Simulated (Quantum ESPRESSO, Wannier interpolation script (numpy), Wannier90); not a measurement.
# honeycomb sheet of Si: intrinsic spin Hall effect, part 2 of 3

How well does honeycomb sheet of Si turn a charge current into a spin current?

Quantum ESPRESSO and Wannier90; PBE, plane waves, spinors with spin–orbit coupling; Wannier interpolation.

So far. Step 3 (Relaxation): Over 1 geometries the lattice constant goes from 3.871 to 3.871 Å and the thickness between the outer atoms from 0.44 to 0.44 Å; the total force ends at 0.012 eV/Å. Step 4 (The state with spin–orbit coupling): The run, held to time reversal, converged; its Fermi energy lies at -2.10 eV on this program's zero.

## (8) Wannier90

Level of this step: PBE plane-wave DFT on spinors with spin-orbit coupling, PseudoDojo norm-conserving fully relativistic potentials; Wannier functions (Wannier90).

The subspace is chosen for smoothness across the zone with the frozen states kept; with no localisation steps the functions are the projections of the trial orbitals on that subspace.

Input file w.win:

```
num_wann = 16
num_bands = 54
dis_win_max = 12.42
dis_froz_max = 0.78
dis_num_iter = 100
dis_conv_tol = 1e-7
dis_mix_ratio = 0.8
num_iter = 0
conv_tol = 1e-6
conv_window = 4
num_print_cycles = 50
guiding_centres = true
spinors = true
spn_formatted = true
write_u_matrices = true
begin projections
f=0.333333,0.666667,0.516216:s;p
f=0.666667,0.333333,0.483784:s;p
end projections
begin unit_cell_cart
ang
 3.87068160 0.00000000 0.00000000
 -1.93534080 3.35210859 0.00000000
 0.00000000 0.00000000 13.70000000
end unit_cell_cart
begin atoms_frac
Si 0.33333333 0.66666667 0.51621585
Si 0.66666667 0.33333333 0.48378415
end atoms_frac
mp_grid = 4 4 1
begin kpoints
 0.0000000000 0.0000000000 0.0000000000
 0.0000000000 0.2500000000 0.0000000000
 0.0000000000 0.5000000000 0.0000000000
 ... (the rest of the uniform mesh)
end kpoints
```

Command:

```sh
$ OMP_NUM_THREADS=1 mpirun -n 4 wannier90.x w > wannier90.out
```

The log of the run:

```text
[excerpt: banners, tables of k-points and intermediate centres left out]
                                    SYSTEM
                                    ------
                              Lattice Vectors (Ang)
                    a_1     3.870682   0.000000   0.000000
                    a_2    -1.935341   3.352109   0.000000
                    a_3     0.000000   0.000000  13.700000
                   Unit Cell Volume:     177.75675  (Ang^3)
                        Reciprocal-Space Vectors (Ang^-1)
                    b_1     1.623276   0.937199  -0.000000
                    b_2     0.000000   1.874398   0.000000
                    b_3     0.000000  -0.000000   0.458627
 *----------------------------------------------------------------------------*
 |   Site       Fractional Coordinate          Cartesian Coordinate (Ang)     |
 +----------------------------------------------------------------------------+
 | si   1   0.33333   0.66667   0.51622   |   -0.00000   2.23474   7.07216    |
 | si   2   0.66667   0.33333   0.48378   |    1.93534   1.11737   6.62784    |
 *----------------------------------------------------------------------------*
                                ------------
                                K-POINT GRID
                                ------------
             Grid size =  4 x  4 x  1      Total points =   16
 *---------------------------------- MAIN ------------------------------------*
 |  Number of Wannier Functions               :                16             |
 |  Number of Objective Wannier Functions     :                16             |
 |  Number of input Bloch states              :                54             |
[... cut ...]
                   ------------------------------------------
 +---------------------------------------------------------------------+<-- DIS
 |  Iter     Omega_I(i-1)      Omega_I(i)      Delta (frac.)           |<-- DIS
 +---------------------------------------------------------------------+<-- DIS
[... further iterations ...]
             <<<      Delta < 1.000E-07  over  3 iterations     >>>
             <<< Disentanglement convergence criteria satisfied >>>
        Final Omega_I    23.62835327 (Ang^2)
 +----------------------------------------------------------------------------+
 Writing checkpoint file w.chk... done
 *------------------------------- WANNIERISE ---------------------------------*
[... further iterations ...]
 | Iter  Delta Spread     RMS Gradient      Spread (Ang^2)            |<-- CONV
 +--------------------------------------------------------------------+<-- CONV
 Initial State
      0     0.357E+02     0.0000000000       35.6916604111             <-- CONV
 Final State
  WF centre and spread    1  ( -0.000023,  2.234753,  7.032739 )     1.77406188
  WF centre and spread    2  ( -0.000023,  2.234753,  7.032739 )     1.77406189
  WF centre and spread    3  ( -0.000001,  2.234740,  7.215590 )     2.71358455
  WF centre and spread    4  ( -0.000001,  2.234740,  7.215590 )     2.71358455
  WF centre and spread    5  (  0.000019,  2.434091,  7.200913 )     2.21759730
  WF centre and spread    6  (  0.000019,  2.434091,  7.200913 )     2.21759730
  WF centre and spread    7  ( -0.000002,  2.027408,  7.200912 )     2.21767134
  WF centre and spread    8  ( -0.000002,  2.027408,  7.200912 )     2.21767134
  WF centre and spread    9  (  1.935364,  1.117356,  6.667261 )     1.77406191
  WF centre and spread   10  (  1.935364,  1.117356,  6.667261 )     1.77406190
  WF centre and spread   11  (  1.935342,  1.117369,  6.484410 )     2.71358456
  WF centre and spread   12  (  1.935342,  1.117369,  6.484410 )     2.71358456
  WF centre and spread   13  (  1.935321,  0.918018,  6.499087 )     2.21759732
  WF centre and spread   14  (  1.935321,  0.918018,  6.499087 )     2.21759731
  WF centre and spread   15  (  1.935342,  1.324700,  6.499088 )     2.21767134
  WF centre and spread   16  (  1.935342,  1.324700,  6.499088 )     2.21767133
  Sum of centres and spreads ( 15.482726, 26.816869,109.600000 )    35.69166038
         Spreads (Ang^2)       Omega I      =    23.628353274
        ================       Omega D      =     0.400756403
                               Omega OD     =    11.662550735
    Final Spread (Ang^2)       Omega Total  =    35.691660411
 Writing checkpoint file w.chk... done
 *---------------------------------------------------------------------------*
 |                               PLOTTING                                    |
 *---------------------------------------------------------------------------*
 All done: wannier90 exiting
```

This step gave:

- gauge-invariant spread: 23.63 Å²
- diagonal spread: 0.4008 Å²
- off-diagonal spread: 11.66 Å²
- total spread: 35.69 Å²

## (9) Check of the interpolation

Before any sum the model is held against the path.

Input file w.win:

```
(the same file with)
geninterp = true
```

Command:

```sh
$ OMP_NUM_THREADS=1 postw90.x w > geninterp.out
```

The log of the run:

```text
[excerpt: banners, tables of k-points and intermediate centres left out]
                                    SYSTEM
                                    ------
                              Lattice Vectors (Ang)
                    a_1     3.870682   0.000000   0.000000
                    a_2    -1.935341   3.352109   0.000000
                    a_3     0.000000   0.000000  13.700000
                   Unit Cell Volume:     177.75675  (Ang^3)
                        Reciprocal-Space Vectors (Ang^-1)
                    b_1     1.623276   0.937199  -0.000000
                    b_2     0.000000   1.874398   0.000000
                    b_3     0.000000  -0.000000   0.458627
 *----------------------------------------------------------------------------*
 |   Site       Fractional Coordinate          Cartesian Coordinate (Ang)     |
 +----------------------------------------------------------------------------+
 | si   1   0.33333   0.66667   0.51622   |   -0.00000   2.23474   7.07216    |
 | si   2   0.66667   0.33333   0.48378   |    1.93534   1.11737   6.62784    |
 *----------------------------------------------------------------------------*
 *-------------------------------- POSTW90 -----------------------------------*
 |  Number of Wannier Functions               :                16             |
 |  Number of electrons per state             :                 1             |
 |  Scissor shift applied to conduction bands :             0.000             |
 |  Number of valence bands                   :       not defined             |
 |  Fermi energy (eV)                         :             0.000             |
 |  Output verbosity (1=low, 5=high)          :                 1             |
 |  Timing Level (1=low, 5=high)              :                 1             |
[... cut ...]
 *----------------------------------------------------------------------------*
 *----------------------------------------------------------------------------*
 *------------------------Generic Band Interpolation--------------------------*
 |  Compute Properties at given k-points      :                 T             |
 |  Calculate band gradients                  :                 F             |
 |  Write data into a single file             :                 T             |
 *----------------------------------------------------------------------------*
 *---------------------------------- K-MESH ----------------------------------*
 +----------------------------------------------------------------------------+
 |                    Distance to Nearest-Neighbour Shells                    |
 |                    ------------------------------------                    |
 |          Shell             Distance (Ang^-1)          Multiplicity         |
 |          -----             -----------------          ------------         |
 +----------------------------------------------------------------------------+
 | The b-vectors are chosen automatically                                     |
 | The following shells are used:                       1,  2                 |
 +----------------------------------------------------------------------------+
 |                        Shell   # Nearest-Neighbours                        |
 |                        -----   --------------------                        |
 |                          1               2                                 |
 |                          2               6                                 |
 +----------------------------------------------------------------------------+
 | Completeness relation is fully satisfied [Eq. (B1), PRB 56, 12847 (1997)]  |
 +----------------------------------------------------------------------------+
 |                  b_k Vectors (Ang^-1) and Weights (Ang^2)                  |
 |                  ----------------------------------------                  |
 |            No.         b_k(x)      b_k(y)      b_k(z)        w_b           |
 |            ---        --------------------------------     --------        |
 +----------------------------------------------------------------------------+
 |                           b_k Directions (Ang^-1)                          |
 |                           -----------------------                          |
 |            No.           x           y           z                         |
 |            ---        --------------------------------                     |
 +----------------------------------------------------------------------------+
 Reading restart information from file w.chk :
 written on   at 23:28:10 ... done
 *---------------------------------------------------------------------------*
 |                      Generic Band Interpolation routines                  |
 *---------------------------------------------------------------------------*
 |                                All done.                                  |
 *---------------------------------------------------------------------------*
 *===========================================================================*
 *===========================================================================*
 All done: postw90 exiting
```

Wannier model against the run's bands. The electronic bands at the labelled points (eV, zero at the Fermi level; # counts the bands kept):

| point | #3 | #4 | #5 | #6 | #7 | #8 | #9 | #10 |
| --- | --- | --- | --- | --- | --- | --- | --- | --- |
| Γ | -1.28 | -1.28 | -1.25 | -1.25 | 1.83 | 1.83 | 2.60 | 2.60 |
| halfway | -2.39 | -2.39 | -2.10 | -2.10 | 1.66 | 1.66 | 2.68 | 2.68 |
| M | -2.65 | -2.65 | -1.02 | -1.02 | 0.64 | 0.64 | 1.08 | 1.08 |
| halfway | -3.77 | -3.77 | -0.71 | -0.71 | 0.51 | 0.51 | 3.61 | 3.61 |
| K | -4.18 | -4.18 | -0.06 | -0.06 | -0.03 | -0.03 | 6.27 | 6.27 |
| halfway | -3.04 | -3.04 | -2.13 | -2.13 | 2.42 | 2.42 | 3.72 | 3.72 |
| Γ | -1.28 | -1.28 | -1.25 | -1.25 | 1.83 | 1.83 | 2.60 | 2.60 |

The same for DFT:

| point | #3 | #4 | #5 | #6 | #7 | #8 | #9 | #10 |
| --- | --- | --- | --- | --- | --- | --- | --- | --- |
| Γ | -1.28 | -1.28 | -1.25 | -1.25 | 1.83 | 1.83 | 2.60 | 2.60 |
| M | -2.65 | -2.65 | -1.02 | -1.02 | 0.64 | 0.64 | 1.08 | 1.08 |
| K | -4.47 | -4.47 | 0.00 | 0.00 | 0.00 | 0.00 | 4.03 | 4.03 |
| Γ | -1.28 | -1.28 | -1.25 | -1.25 | 1.83 | 1.83 | 2.60 | 2.60 |

Read from the output:

- miss along the path near the Fermi energy, r.m.s.: 0.0394 eV
- miss along the path near the Fermi energy, largest: 0.2189 eV

## (10) Interpolation on dense meshes

Now the model is summed over the zone. Several meshes show the convergence; the finer ones use the symmetry of the state to skip equivalent points.

A script takes Wannier90's subspace and gauge as they are, with no iterations of its own, and reads the exact spin matrices. Pairs of states closer than 0.02 eV are damped in the spin and orbital sums (the key broadening serves the optics alone). Meshes are rounded to multiples of the Wannier mesh, and the results are averaged over the point group, which imposes its zeros and equalities. The cell holds 13.7 Å along the normal, vacuum included. Logs give S/cm of that cell; tables and results give the sheet's conductance, and components with a current or field along the normal have no meaning.

Input file berry.in:

```
seed = w
model = wannier90
reduce_mesh = true
fermi_energy = -2.09833
temperature = 100
threads = 4
electrons = 8
meshes = 48 48 1  104 104 1  156 156 1
outer_window = -13.38 12.42
frozen_window = -13.38 0.78
broadening = 0.05
filled_bands = 8
```

Command:

```sh
$ python berry.py berry.in
```

The log of the run:

```text
Wannier interpolation of Berry-phase quantities

 bands 54, functions 16, k-points 16 (4 4 1), neighbours 8
 states in the outer window: 42 to 52; frozen: 10 to 12
 subspace: Omega_I = 23.6284 A^2 [...]; least singular value of the projections 3.93e-01; [...]; share on the trial orbitals 0.9153
 total spread 35.6917 A^2
   n      centre (A)                     spread (A^2)
   1    0.0000    2.2348    7.0327     1.7741
   2    0.0000    2.2348    7.0327     1.7741
   3    0.0000    2.2347    7.2156     2.7136
   4    0.0000    2.2347    7.2156     2.7136
   5    0.0000    2.4341    7.2009     2.2176
   6    0.0000    2.4341    7.2009     2.2176
[...]
sums are averaged over 24 operations of the point group (12 with time reversal)
 Fermi level of the model for 8 electrons at 100 K: -2.1408 eV (-43 meV from the typed one)
 model ready after 0 s

 anomalous Hall conductivity at the Fermi level (S/cm)
   mesh            T = 0: yz          zx          xy    |  T: yz          zx          xy       seconds   points summed
   48   48    1          0.0         0.0         0.0  |         0.0         0.0         0.0       0.4      2304
  104  104    1          0.0         0.0         0.0  |         0.0         0.0         0.0       0.2      1120
  156  156    1          0.0         0.0         0.0  |         0.0         0.0         0.0       0.4      2352
 mesh 48 48 1: spin Hall z:xy x:yz y:zx       8.4       0.3       0.3; orbital    -188.9     209.4     165.7; Nernst   0.000   0.000   0.000
 mesh 104 104 1: spin Hall z:xy x:yz y:zx      45.8       0.3       0.4; orbital    -172.4     212.4     181.2; Nernst   0.000   0.000   0.000
 mesh 156 156 1: spin Hall z:xy x:yz y:zx      33.1       0.3       0.4; orbital    -174.5     212.5     176.9; Nernst   0.000   0.000   0.000
 largest part removed by the averaging on the shifted mesh 48 48 1 (noise of model and mesh): ahc 0, shc 1, ohc 217

 at the Fermi level, T = 100 K: states below 8.000, density of states 0.020 /eV a cell
[...]
plasma energies xx yy zz (eV):    0.335    0.335    0.000
[...]
spin Hall conductivity ((hbar/e) S/cm); rows current, columns field
   x         0.1        0.0        0.0
             0.0       -0.1        0.3
             0.0       -0.4        0.0
   y         0.0       -0.1       -0.3
            -0.1        0.0        0.0
             0.4        0.0        0.0
   z         0.0       33.1        0.0
           -33.1        0.0        0.0
             0.0        0.0        0.0
 orbital (atom-centred) Hall conductivity ((hbar/e) S/cm); rows current, columns field
   x       173.0        0.0        0.0
             0.0     -173.0      212.5
             0.0     -176.9        0.0
   y         0.0     -173.0     -212.5
          -173.0        0.0        0.0
           176.9        0.0        0.0
   z         0.0     -174.5        0.0
           174.5        0.0        0.0
             0.0        0.0        0.0
[...]
hybrid Wannier centres of the lowest 8 bands of the model
   normal  place   least direct gap (eV)   Z2
   b3      0.0          0.066                  0

 done after 2 s
```

Elapsed: 1.9 s, on 4 threads; peak memory 0.09 GiB.

Counting electrons on the dense mesh moves the Fermi energy by -43 meV from the typed one; the mesh and smearing of the self-consistent run and the miss of the model all enter. All sums of the script use the moved value.

The model follows the run's bands within 1.5 eV of the Fermi energy to 39 meV r.m.s. and 219 meV at worst, inside the 50 and 400 meV that were set as limits.

On the meshes from coarse to fine the spin Hall component z:xy at 100 K reads 0.030, 0.162 and 0.117 (hbar/e) e²/h. The last step changes it by about 38 %, so the sum is not converged.

Hybrid Wannier centre against k along the second vector; 7 of 8 lines; values in fraction of the first vector:

| k along the second vector | 1 | 2 | 3 | 4 | 5 | 6 | 7 |
| --- | --- | --- | --- | --- | --- | --- | --- |
| 0.000 | 0.462 | 0.462 | 0.5 | 0.5 | 0.539 | 0.539 | 1 |
| 0.033 | 0 | 0.456 | 0.456 | 0.499 | 0.501 | 0.544 | 0.544 |
| 0.083 | 0 | 0.444 | 0.445 | 0.499 | 0.501 | 0.556 | 0.556 |
| 0.117 | 0 | 0.44 | 0.441 | 0.499 | 0.501 | 0.559 | 0.56 |
| 0.167 | 0 | 0.44 | 0.441 | 0.499 | 0.501 | 0.56 | 0.56 |
| 0.200 | 0 | 0.442 | 0.442 | 0.499 | 0.5 | 0.558 | 0.558 |
| 0.233 | 0 | 0.444 | 0.444 | 0.499 | 0.5 | 0.556 | 0.556 |
| 0.283 | 0 | 0.446 | 0.447 | 0.499 | 0.5 | 0.554 | 0.554 |
| 0.317 | 0 | 0.447 | 0.448 | 0.498 | 0.5 | 0.553 | 0.554 |
| 0.367 | 0.068 | 0.069 | 0.473 | 0.473 | 0.527 | 0.527 | 0.931 |
| 0.400 | 0.071 | 0.071 | 0.475 | 0.476 | 0.524 | 0.524 | 0.928 |
| 0.433 | 0.074 | 0.074 | 0.477 | 0.477 | 0.523 | 0.523 | 0.925 |
| 0.483 | 0.079 | 0.079 | 0.479 | 0.479 | 0.521 | 0.521 | 0.921 |
| 0.517 | 0.079 | 0.079 | 0.479 | 0.479 | 0.521 | 0.521 | 0.921 |
| 0.567 | 0.074 | 0.074 | 0.477 | 0.477 | 0.523 | 0.523 | 0.925 |
| 0.600 | 0.071 | 0.071 | 0.475 | 0.476 | 0.524 | 0.524 | 0.928 |
| 0.633 | 0.068 | 0.069 | 0.473 | 0.473 | 0.527 | 0.527 | 0.931 |
| 0.683 | 0 | 0.447 | 0.448 | 0.498 | 0.5 | 0.553 | 0.554 |
| 0.717 | 0 | 0.446 | 0.447 | 0.499 | 0.5 | 0.554 | 0.554 |
| 0.767 | 0 | 0.444 | 0.444 | 0.499 | 0.5 | 0.556 | 0.556 |
| 0.800 | 0 | 0.442 | 0.442 | 0.499 | 0.5 | 0.558 | 0.558 |
| 0.833 | 0 | 0.44 | 0.441 | 0.499 | 0.501 | 0.56 | 0.56 |
| 0.883 | 0 | 0.44 | 0.441 | 0.499 | 0.501 | 0.559 | 0.56 |
| 0.917 | 0 | 0.444 | 0.445 | 0.499 | 0.501 | 0.556 | 0.556 |
| 0.967 | 0 | 0.456 | 0.456 | 0.499 | 0.501 | 0.544 | 0.544 |
| 1.000 | 0.462 | 0.462 | 0.5 | 0.5 | 0.539 | 0.539 | 1 |

The lowest 8 bands of the model come within 66 meV of the next, too close against the model's miss for its index to be trusted.

(Continued in part 3 of 3.)

[Logs and program files are shortened in this print: banners, set-up blocks, solver, clock and traceback lines can be left out without a mark of their own.]

[Logs are printed without paths, hosts, clocks, repeated set-up lines and the standing remarks that a program may print on its own settings, such as how far it seeks lower states.]

[Hosts, paths, dates, database ids (printed as entryN), source tags and the programs' standing remarks are cut or masked in the printed files.]

[Where a cell is said to come from a database of computed structures, the database is the Materials Project.]

[Lattice constants of own cells that a recipe calls measured were typed without a cited source.]

[This study's Quantum ESPRESSO runs used version 7.5.]
